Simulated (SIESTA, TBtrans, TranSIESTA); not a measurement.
# Green-function transport: Ga chain with one bond drawn out by 0.3 Å, first of a series, part 2 of 3

How does the conductance change along a series of junctions, the first being Ga chain with one bond drawn out by 0.3 Å? The current runs along the third cell vector; the first and last atoms are layers of the leads.

SIESTA 5.4.2, TranSIESTA 5.4.2 and TBtrans 5.4.2; PBE, numerical atomic orbitals (DZP), PseudoDojo norm-conserving files converted to PSML; Green functions with half-infinite leads (the session's first sound run).

So far. Step 2 (Bulk run of the lead): SIESTA lists orbital radii in bohr. The longest on the lead's atoms, 7.97 bohr, is 4.22 Å, so two such orbitals overlap up to 8.43 Å; the nearest atoms of layers two apart are 10.20 Å apart. The projectors of the pseudopotentials let the Hamiltonian reach a little farther than the overlap. Step 3 (The junction at zero bias, case stretch 0.3 Å): The open region is not held to a fixed charge; it ends 0.0036 electron under neutrality, which is small.

## Step 4: Transmission at zero bias, case stretch 0.3 Å

This step: PBE, numerical atomic orbitals (DZP), PseudoDojo norm-conserving files converted to PSML; open system by non-equilibrium Green functions (TBtrans 5.4.2).

With the Hamiltonian fixed, the transmission follows on an energy grid along the real axis; no further self-consistency is needed.

File TBT.fdf:

```
TS.Voltage 0 eV
%block TBT.k
  1 0 0 0.0
  0 1 0 0.0
  0 0 1 0.0
%endblock TBT.k
%block TBT.Contour.line
  from -2.0125 eV to 2.0125 eV
  delta 0.025 eV
  method mid-rule
%endblock TBT.Contour.line
TBT.T.Bulk true
TBT.DOS.Gf true
TBT.T.Eig 3
TBT.Elecs.Eta 0.0001 eV
TBT.DOS.A true
TBT.Current.Orb true
%include DEV.fdf
```

Started as:

```sh
OMP_NUM_THREADS=1 mpirun -n 2 tbtrans TBT.fdf > s0.tbt0.out
```

Log:

```text
[set-up: chosen lines alone; mixer, timer, moment and ruler lines and repeats of a warning are left out throughout]
                           *  WELCOME TO TBtrans  *
reinit: Reading from file TBT.fdf
reinit: System Label: DEV
tbt: Number of transport k-points = 1
tbt: Electronic temperature (reference)             =  300.0000 K
tbt: No applied bias
tbt:           >> Electrodes <<
tbt: >> Left
tbt:   Chemical shift                               =    0.000000 eV
tbt:   Electronic temperature                       =  300.000000 K
tbt:   Electrode self-energy imaginary Eta          =  0.1000E-03 eV
tbt: >> Right
tbt:   Chemical shift                               =    0.000000 eV
tbt:   Electronic temperature                       =  300.000000 K
tbt:   Electrode self-energy imaginary Eta          =  0.1000E-03 eV
ts:              >> TBtrans contour <<
 Left principal cell is extending out with 64 elements:
    Atom 3 connects with atom 1
    Orbital 52 connects with orbital 16
    Hamiltonian value: |H(52,124)|@R=2 =  0.653E-10 eV
    Overlap          :  S(52,124)|@R=2 =   0.00
 Right principal cell is extending out with 64 elements:
    Atom 1 connects with atom 3
    Orbital 16 connects with orbital 52
    Hamiltonian value: |H(16,214)|@R=-2 =  0.653E-10 eV
    Overlap          :  S(16,214)|@R=-2 =   0.00
Region (4): [A]-device
  [ 4 -- 7 ]
  [ 1 -- 3 ]
  [ 4 -- 6 ]
  [ 8 -- 10 ]
  [ 5 -- 7 ]
Region (2): [TRI] device region
tbt: [memory] sum of electrode and sparse: 862.969 kB
tbt: Estimated file size of DEV.TBT.nc: 2.921 MB
[...]
Currents (ensure entire Fermi function window):
Left -> Right, V [V] / I [A]:  0.00000     V /  0.00000     A
Left -> Right, V [V] / P [W]:  0.00000     V /  0.00000     W
```

It took 2.3 s on 2 MPI ranks of Arm Neoverse V1, shared host; peak memory 0.18 GiB.

This step gave:

```yaml
transmission_at_the_fermi_level: 2.795
open_channels_of_the_lead: 2.999
conductance: 2.793 G₀
thermopower: -0.4264 μV/K
```

One spin; set to 0 where a lead has no channel. Table of transmission by energy, zero at the Fermi level:

| energy (eV) | transmission |
| --- | --- |
| -2.000 | 0.938 |
| -1.900 | 0.940 |
| -1.800 | 0.944 |
| -1.700 | 0.948 |
| -1.600 | 0.954 |
| -1.500 | 0.971 |
| -1.400 | 0.524 |
| -1.300 | 0.913 |
| -1.200 | 0.928 |
| -1.100 | 0.934 |
| -1.000 | 0.937 |
| -0.900 | 0.940 |
| -0.800 | 0.942 |
| -0.700 | 0.943 |
| -0.600 | 0.944 |
| -0.500 | 0.946 |
| -0.400 | 0.947 |
| -0.300 | 0.948 |
| -0.200 | 2.62 |
| -0.100 | 2.77 |
| 0.000 | 2.80 |
| 0.100 | 2.80 |
| 0.200 | 2.80 |
| 0.300 | 2.79 |
| 0.400 | 2.79 |
| 0.500 | 2.79 |
| 0.600 | 2.78 |
| 0.700 | 2.78 |
| 0.800 | 2.78 |
| 0.900 | 2.77 |
| 1.000 | 2.77 |
| 1.100 | 2.77 |
| 1.200 | 2.77 |
| 1.300 | 2.77 |
| 1.400 | 2.78 |
| 1.500 | 2.78 |
| 1.600 | 2.78 |
| 1.700 | 2.78 |
| 1.800 | 2.78 |
| 1.900 | 2.78 |
| 2.000 | 2.78 |

Mulliken DOS an atom, one spin over height of the atomic layer and energy from the Fermi level.

Ten even steps from '0' (0.06 states/eV) to '9' (1.21 states/eV), each cell a mean:
```
2332
2332
1331
2332
2332
2332
2442
3443
3553
4554
6666
9999
5555
0000
0000
0000
0000
0000
0000
0000
0000
0000
```
Columns: height of the atomic layer (Å) from 8.93 to 16.9 (not evenly spaced); rows upwards: energy from the Fermi level (eV) from -2 to 2.

One spin. The open channels of the lead by energy, zero at the Fermi level:

energy (eV), open channels of the lead and a bar from the least value:
```
   -2.000       1.00 
   -1.800       1.00 
   -1.600       1.00 
   -1.400       1.00 
   -1.200       1.00 
   -1.000       1.00 
   -0.800       1.00 
   -0.600       1.00 
   -0.400       1.00 
   -0.200       3.00 ##############################
    0.000       3.00 ##############################
    0.200       3.00 ##############################
    0.400       3.00 ##############################
    0.600       3.00 ##############################
    0.800       3.00 ##############################
    1.000       3.00 ##############################
    1.200       3.00 ##############################
    1.400       3.00 ##############################
    1.600       3.00 ##############################
    1.800       3.00 ##############################
    2.000       3.00 ##############################
```

The density of states, device has structure finer than the step of the table below, so its rows give means over 0.1 eV, whole bins alone (the curve runs from -2 to 2 eV). Peaks (eV: height): -0.23: 9.45.

One spin; device region. The density of states, device by energy, zero at the Fermi level; means over each step:

| energy (eV) | density of states, device (states/eV) |
| --- | --- |
| -1.9 | 0.337 |
| -1.8 | 0.335 |
| -1.7 | 0.334 |
| -1.6 | 0.337 |
| -1.5 | 0.254 |
| -1.4 | 0.241 |
| -1.3 | 0.328 |
| -1.2 | 0.320 |
| -1.1 | 0.317 |
| -1.0 | 0.315 |
| -0.9 | 0.313 |
| -0.8 | 0.312 |
| -0.7 | 0.310 |
| -0.6 | 0.309 |
| -0.5 | 0.308 |
| -0.4 | 0.307 |
| -0.3 | 0.312 |
| -0.2 | 6.54 |
| -0.1 | 4.80 |
| 0.0 | 3.82 |
| 0.1 | 3.28 |
| 0.2 | 2.91 |
| 0.3 | 2.63 |
| 0.4 | 2.41 |
| 0.5 | 2.23 |
| 0.6 | 2.08 |
| 0.7 | 1.96 |
| 0.8 | 1.86 |
| 0.9 | 1.77 |
| 1.0 | 1.70 |
| 1.1 | 1.64 |
| 1.2 | 1.59 |
| 1.3 | 1.54 |
| 1.4 | 1.51 |
| 1.5 | 1.49 |
| 1.6 | 1.46 |
| 1.7 | 1.45 |
| 1.8 | 1.44 |
| 1.9 | 1.43 |

Eigenchannel transmission against energy, zero at the Fermi level:

| energy (eV) | channel 1 | channel 2 | channel 3 |
| --- | --- | --- | --- |
| -2.000 | 0.938 | 3.5e-11 | 1.0e-11 |
| -1.900 | 0.940 | 3.5e-11 | 1.0e-11 |
| -1.800 | 0.944 | 3.6e-11 | 1.0e-11 |
| -1.700 | 0.948 | 3.6e-11 | 9.9e-12 |
| -1.600 | 0.954 | 3.6e-11 | 9.9e-12 |
| -1.500 | 0.971 | 3.6e-11 | 9.8e-12 |
| -1.400 | 0.524 | 3.6e-11 | 9.7e-12 |
| -1.300 | 0.913 | 3.7e-11 | 9.6e-12 |
| -1.200 | 0.928 | 3.7e-11 | 9.4e-12 |
| -1.100 | 0.934 | 3.7e-11 | 9.0e-12 |
| -1.000 | 0.937 | 3.7e-11 | 8.6e-12 |
| -0.900 | 0.940 | 3.7e-11 | 7.8e-12 |
| -0.800 | 0.942 | 3.8e-11 | 6.6e-12 |
| -0.700 | 0.943 | 3.8e-11 | 4.9e-12 |
| -0.600 | 0.944 | 3.8e-11 | 7.2e-12 |
| -0.500 | 0.946 | 6.1e-11 | 6.1e-11 |
| -0.400 | 0.947 | 7.2e-10 | 7.2e-10 |
| -0.300 | 0.948 | 3.2e-8 | 3.2e-8 |
| -0.200 | 0.948 | 0.837 | 0.837 |
| -0.100 | 0.949 | 0.912 | 0.912 |
| 0.000 | 0.950 | 0.923 | 0.923 |
| 0.100 | 0.951 | 0.924 | 0.924 |
| 0.200 | 0.951 | 0.923 | 0.923 |
| 0.300 | 0.952 | 0.921 | 0.921 |
| 0.400 | 0.953 | 0.918 | 0.918 |
| 0.500 | 0.953 | 0.916 | 0.916 |
| 0.600 | 0.954 | 0.914 | 0.914 |
| 0.700 | 0.954 | 0.912 | 0.912 |
| 0.800 | 0.955 | 0.911 | 0.911 |
| 0.900 | 0.955 | 0.910 | 0.910 |
| 1.000 | 0.956 | 0.909 | 0.909 |
| 1.100 | 0.956 | 0.909 | 0.909 |
| 1.200 | 0.956 | 0.909 | 0.909 |
| 1.300 | 0.957 | 0.909 | 0.909 |
| 1.400 | 0.957 | 0.909 | 0.909 |
| 1.500 | 0.957 | 0.910 | 0.910 |
| 1.600 | 0.958 | 0.910 | 0.910 |
| 1.700 | 0.958 | 0.911 | 0.911 |
| 1.800 | 0.958 | 0.911 | 0.911 |
| 1.900 | 0.958 | 0.912 | 0.912 |
| 2.000 | 0.959 | 0.912 | 0.912 |

The conductance is 2.79 G0. The largest eigenchannels at the Fermi level pass 0.95, 0.92 and 0.92. By hand: With G0 = 2e²/h = 77.48 µS, G = 2.79 × 77.48 µS = 216 µS, a resistance of 4.62 kΩ. The shot noise follows from the channels: F = ΣT(1 − T)/ΣT = 0.190 / 2.80 = 0.068.

## Step 5: The junction at zero bias, case stretch 0.7 Å

This step: PBE, numerical atomic orbitals (DZP), PseudoDojo norm-conserving files converted to PSML; open system by non-equilibrium Green functions (TranSIESTA 5.4.2).

Changed here: stretch 0.7 Å.

File DEV.fdf:

```
SystemLabel DEV
NumberOfAtoms 10
NumberOfSpecies 1
%block ChemicalSpeciesLabel
  1 31 Ga
%endblock ChemicalSpeciesLabel
LatticeConstant 1.0 Ang
%block LatticeVectors
  9.000000 0.000000 0.000000
  0.000000 9.000000 0.000000
  0.000000 0.000000 26.200000
%endblock LatticeVectors
AtomicCoordinatesFormat Ang
%block AtomicCoordinatesAndAtomicSpecies
  4.500000 4.500000 1.275000 1
  4.500000 4.500000 3.825000 1
  4.500000 4.500000 6.375000 1
  4.500000 4.500000 8.925000 1
  4.500000 4.500000 11.475000 1
  4.500000 4.500000 14.725000 1
  4.500000 4.500000 17.275000 1
  4.500000 4.500000 19.825000 1
  4.500000 4.500000 22.375000 1
  4.500000 4.500000 24.925000 1
%endblock AtomicCoordinatesAndAtomicSpecies
XC.Functional GGA
XC.Authors PBE
PAO.BasisSize DZP
PAO.EnergyShift 0.01 Ry
PAO.SplitNorm 0.15
Mesh.Cutoff 250 Ry
ElectronicTemperature 300 K
Spin non-polarized
MaxSCFIterations 200
SCF.MustConverge true
SCF.DM.Tolerance 0.002
SCF.H.Tolerance 0.03 eV
TS.SCF.DM.Tolerance 0.0001
TS.SCF.H.Tolerance 2.205e-04 Ry
SCF.Mixer.Method Pulay
SCF.Mixer.Weight 0.1
SCF.Mixer.History 10
WriteMullikenPop 1
%block kgrid.MonkhorstPack
  1 0 0 0.0
  0 1 0 0.0
  0 0 6 0.0
%endblock kgrid.MonkhorstPack
%block TS.Elecs
  Left
  Right
%endblock TS.Elecs
%block TS.Elec.Left
  HS ELEC.TSHS
  chemical-potential Left
  semi-inf-direction -A3
  electrode-position 1
  bulk true
  Eta 0.0001 eV
  Out-of-core true
  tbt.Out-of-core false
%endblock TS.Elec.Left
%block TS.Elec.Right
  HS ELEC.TSHS
  chemical-potential Right
  semi-inf-direction +A3
  electrode-position end -1
  bulk true
  Eta 0.0001 eV
  Out-of-core true
  tbt.Out-of-core false
%endblock TS.Elec.Right
%block TS.ChemPots
  Left
  Right
%endblock TS.ChemPots
%block TS.ChemPot.Left
  mu V/2
  contour.eq
    begin
      C-Left
      T-Left
    end
%endblock TS.ChemPot.Left
%block TS.Contour.C-Left
  part circle
  from -40.0 eV + V/2 to -10 kT + V/2
  points 25
  method g-legendre
%endblock TS.Contour.C-Left
%block TS.Contour.T-Left
  part tail
  from prev to inf
  points 10
  method g-fermi
%endblock TS.Contour.T-Left
%block TS.ChemPot.Right
  mu -V/2
  contour.eq
    begin
      C-Right
      T-Right
    end
%endblock TS.ChemPot.Right
%block TS.Contour.C-Right
  part circle
  from -40.0 eV - V/2 to -10 kT - V/2
  points 25
  method g-legendre
%endblock TS.Contour.C-Right
%block TS.Contour.T-Right
  part tail
  from prev to inf
  points 10
  method g-fermi
%endblock TS.Contour.T-Right
TS.Elecs.Neglect.Principal true
TS.Contours.Eq.Pole 2.5 eV
%block TS.Contours.nEq
  neq
%endblock TS.Contours.nEq
%block TS.Contour.nEq.neq
  part line
  from -|V|/2 - 5 kT to |V|/2 + 5 kT
  delta 0.02 eV
  method mid-rule
%endblock TS.Contour.nEq.neq
SaveElectrostaticPotential true
DM.UseSaveDM true
SolutionMethod transiesta
TS.Voltage 0 eV
TS.SCF.dQ.Converge false
TS.Contours.nEq.Eta 0.005 eV
```

Started as:

```sh
OMP_NUM_THREADS=1 mpirun -n 2 siesta DEV.fdf > s1.scf0.out
```

Log:

```text
[...]
initatomlists: Number of atoms, orbitals, and projectors:     10   180   180
siesta: k-grid: Number of k-points = 4
ts: Voltage                                         =    0.0000 Volts
Attempting to read DM, EDM from TSDE file... Failed...
Attempting to read DM from file... Failed...
InitMesh: MESH = 90 x 90 x 250 = 2025000
[...]
iscf     Eharris(eV)        E_KS(eV)     FreeEng(eV)     dDmax    Ef(eV) dHmax(eV)
[...]
ts-scf:   10   -24789.899944   -24789.858961   -24789.858961  0.000868 -3.715419  0.034912
[...]
ts-q:    51.119    38.187     0.835    38.187     0.835 -0.985E-02
ts-scf:   13   -24789.832029   -24789.832352   -24789.832352  0.000048 -3.715419  0.001295
[...]
SCF Convergence by DM+H criterion
max |DM_out - DM_in|         :     0.0000484360
max |H_out - H_in|      (eV) :     0.0012945545
     Q(TS) - Q(dev)          :    -0.0098484828
SCF cycle converged after 13 iterations
Total charge                  [Q]  :    129.99015
Excess charge                [dQ]  : -9.84848E-03
siesta:         Total =  -20782.983314
siesta:         Fermi =      -3.715419
dhscf: Vacuum level (max, mean) =    0.011574   -0.074026 eV
Job completed
```

Wall time 40 s (2 MPI ranks); peak memory 0.71 GiB.

The open region is not held to a fixed charge; it ends 0.0098 electron under neutrality, which is small.

## Step 6: Transmission at zero bias, case stretch 0.7 Å

This step: PBE, numerical atomic orbitals (DZP), PseudoDojo norm-conserving files converted to PSML; open system by non-equilibrium Green functions (TBtrans 5.4.2).

TBT.fdf is that of step 4.

Started as:

```sh
OMP_NUM_THREADS=1 mpirun -n 2 tbtrans TBT.fdf > s1.tbt0.out
```

Log:

```text
[set-up: chosen lines alone; mixer, timer, moment and ruler lines and repeats of a warning are left out throughout]
                           *  WELCOME TO TBtrans  *
reinit: Reading from file TBT.fdf
reinit: System Label: DEV
tbt: Number of transport k-points = 1
tbt: Electronic temperature (reference)             =  300.0000 K
tbt: No applied bias
tbt:           >> Electrodes <<
tbt: >> Left
tbt:   Chemical shift                               =    0.000000 eV
tbt:   Electronic temperature                       =  300.000000 K
[...]
Overlap          :  S(52,124)|@R=2 =   0.00
 Right principal cell is extending out with 64 elements:
    Atom 1 connects with atom 3
    Orbital 16 connects with orbital 52
    Hamiltonian value: |H(16,214)|@R=-2 =  0.653E-10 eV
    Overlap          :  S(16,214)|@R=-2 =   0.00
Region (4): [A]-device
  [ 4 -- 7 ]
  [ 1 -- 3 ]
  [ 4 -- 6 ]
  [ 8 -- 10 ]
  [ 5 -- 7 ]
Region (2): [TRI] device region
tbt: [memory] sum of electrode and sparse: 859.688 kB
tbt: Estimated file size of DEV.TBT.nc: 2.897 MB
[...]
Currents (ensure entire Fermi function window):
Left -> Right, V [V] / I [A]:  0.00000     V /  0.00000     A
Left -> Right, V [V] / P [W]:  0.00000     V /  0.00000     W
```

The job ended after 2.3 s (2 MPI ranks; peak memory 0.18 GiB).

One spin; set to 0 where a lead has no channel. Transmission against energy, zero at the Fermi level:

| energy (eV) | transmission |
| --- | --- |
| -2.000 | 0.689 |
| -1.900 | 0.699 |
| -1.800 | 0.710 |
| -1.700 | 0.724 |
| -1.600 | 0.746 |
| -1.500 | 0.787 |
| -1.400 | 0.170 |
| -1.300 | 0.640 |
| -1.200 | 0.681 |
| -1.100 | 0.699 |
| -1.000 | 0.711 |
| -0.900 | 0.719 |
| -0.800 | 0.727 |
| -0.700 | 0.733 |
| -0.600 | 0.739 |
| -0.500 | 0.744 |
| -0.400 | 0.749 |
| -0.300 | 0.753 |
| -0.200 | 1.67 |
| -0.100 | 2.00 |
| 0.000 | 2.05 |
| 0.075 | 2.06 |
| 0.100 | 2.06 |
| 0.200 | 2.05 |
| 0.300 | 2.03 |
| 0.400 | 2.02 |
| 0.500 | 2.00 |
| 0.600 | 1.99 |
| 0.700 | 1.99 |
| 0.800 | 1.98 |
| 0.900 | 1.98 |
| 1.000 | 1.98 |
| 1.100 | 1.99 |
| 1.200 | 1.99 |
| 1.300 | 2.00 |
| 1.400 | 2.00 |
| 1.500 | 2.01 |
| 1.600 | 2.02 |
| 1.700 | 2.03 |
| 1.800 | 2.04 |
| 1.900 | 2.05 |
| 2.000 | 2.06 |

The conductance is 2.05 G0, 27 % under that of the case stretch 0.3 Å. The largest eigenchannels at the Fermi level pass 0.76, 0.64 and 0.64.

## Step 7: The junction at zero bias, case stretch 1.2 Å

This step: PBE, numerical atomic orbitals (DZP), PseudoDojo norm-conserving files converted to PSML; open system by non-equilibrium Green functions (TranSIESTA 5.4.2).

Changed here: stretch 1.2 Å.

DEV.fdf, as its differences from that of step 5:

```diff
@@ -10,3 +10,3 @@
   0.000000 9.000000 0.000000
-  0.000000 0.000000 26.200000
+  0.000000 0.000000 26.700000
 %endblock LatticeVectors
@@ -19,7 +19,7 @@
   4.500000 4.500000 11.475000 1
-  4.500000 4.500000 14.725000 1
-  4.500000 4.500000 17.275000 1
-  4.500000 4.500000 19.825000 1
-  4.500000 4.500000 22.375000 1
-  4.500000 4.500000 24.925000 1
+  4.500000 4.500000 15.225000 1
+  4.500000 4.500000 17.775000 1
+  4.500000 4.500000 20.325000 1
+  4.500000 4.500000 22.875000 1
+  4.500000 4.500000 25.425000 1
 %endblock AtomicCoordinatesAndAtomicSpecies
```

Started as:

```sh
OMP_NUM_THREADS=1 mpirun -n 2 siesta DEV.fdf > s2.scf0.out
```

Log:

```text
[...]
initatomlists: Number of atoms, orbitals, and projectors:     10   180   180
siesta: k-grid: Number of k-points = 4
ts: Voltage                                         =    0.0000 Volts
Attempting to read DM, EDM from TSDE file... Failed...
Attempting to read DM from file... Failed...
InitMesh: MESH = 90 x 90 x 256 = 2073600
[...]
iscf     Eharris(eV)        E_KS(eV)     FreeEng(eV)     dDmax    Ef(eV) dHmax(eV)
[...]
ts-scf:   10   -24789.417164   -24789.358415   -24789.358415  0.003067 -3.716010  0.006682
[...]
ts-q:    51.107    38.202     0.818    38.203     0.818 -0.230E-01
ts-scf:   13   -24789.363086   -24789.364319   -24789.364319  0.000031 -3.716010  0.001352
[...]
SCF Convergence by DM+H criterion
max |DM_out - DM_in|         :     0.0000312671
max |H_out - H_in|      (eV) :     0.0013517013
     Q(TS) - Q(dev)          :    -0.0230225818
SCF cycle converged after 13 iterations
Total charge                  [Q]  :    129.97698
Excess charge                [dQ]  : -2.30226E-02
siesta:         Total =  -20782.641715
siesta:         Fermi =      -3.716010
dhscf: Vacuum level (max, mean) =    0.024900   -0.094477 eV
Job completed
```

Wall time 37 s (2 MPI ranks); peak memory 0.68 GiB.

The open region is not held to a fixed charge; it ends 0.023 electron under neutrality, which is small.

## Step 8: T(E) at 0 V, case stretch 1.2 Å

This step: PBE, numerical atomic orbitals (DZP), PseudoDojo norm-conserving files converted to PSML; open system by non-equilibrium Green functions (TBtrans 5.4.2).

TBT.fdf is that of step 6.

Started as:

```sh
OMP_NUM_THREADS=1 mpirun -n 2 tbtrans TBT.fdf > s2.tbt0.out
```

Log:

```text
[set-up: chosen lines alone; mixer, timer, moment and ruler lines and repeats of a warning are left out throughout]
                           *  WELCOME TO TBtrans  *
reinit: Reading from file TBT.fdf
reinit: System Label: DEV
tbt: Number of transport k-points = 1
tbt: Electronic temperature (reference)             =  300.0000 K
tbt: No applied bias
tbt:           >> Electrodes <<
tbt: >> Left
tbt:   Chemical shift                               =    0.000000 eV
tbt:   Electronic temperature                       =  300.000000 K
[...]
Overlap          :  S(52,124)|@R=2 =   0.00
 Right principal cell is extending out with 64 elements:
    Atom 1 connects with atom 3
    Orbital 16 connects with orbital 52
    Hamiltonian value: |H(16,214)|@R=-2 =  0.653E-10 eV
    Overlap          :  S(16,214)|@R=-2 =   0.00
Region (4): [A]-device
  [ 4 -- 7 ]
  [ 1 -- 3 ]
  [ 4 -- 6 ]
  [ 8 -- 10 ]
  [ 5 -- 7 ]
Region (3): [TRI] device region
tbt: [memory] sum of electrode and sparse: 842.523 kB
tbt: Estimated file size of DEV.TBT.nc: 2.688 MB
[...]
Currents (ensure entire Fermi function window):
Left -> Right, V [V] / I [A]:  0.00000     V /  0.00000     A
Left -> Right, V [V] / P [W]:  0.00000     V /  0.00000     W
```

Run time: 2.3 s. Hardware: 2 MPI ranks; peak memory 0.19 GiB.

One spin; set to 0 where a lead has no channel. Transmission against energy, zero at the Fermi level:

| energy (eV) | transmission |
| --- | --- |
| -2.000 | 0.328 |
| -1.800 | 0.353 |
| -1.600 | 0.389 |
| -1.525 | 0.412 |
| -1.400 | 0.0544 |
| -1.200 | 0.350 |
| -1.000 | 0.383 |
| -0.800 | 0.404 |
| -0.600 | 0.423 |
| -0.400 | 0.440 |
| -0.200 | 0.762 |
| 0.000 | 1.03 |
| 0.200 | 1.03 |
| 0.400 | 1.01 |
| 0.600 | 1.01 |
| 0.800 | 1.01 |
| 1.000 | 1.02 |
| 1.200 | 1.05 |
| 1.400 | 1.07 |
| 1.600 | 1.10 |
| 1.800 | 1.13 |
| 2.000 | 1.16 |

The conductance is 1.02 G0, 0.37 times that of the case stretch 0.3 Å. The largest eigenchannels at the Fermi level pass 0.47, 0.28 and 0.28.

(Continued in part 3 of 3.)

[Logs are printed without paths, hosts, clocks, repeated set-up lines and the standing remarks that a program may print on its own settings, such as how far it seeks lower states.]

[Hosts, paths, dates, database ids (printed as entryN), source tags and the programs' standing remarks are cut or masked in the printed files.]

[The hand estimate by Mott's formula is printed only where it lies within 25 % of the full integral.]
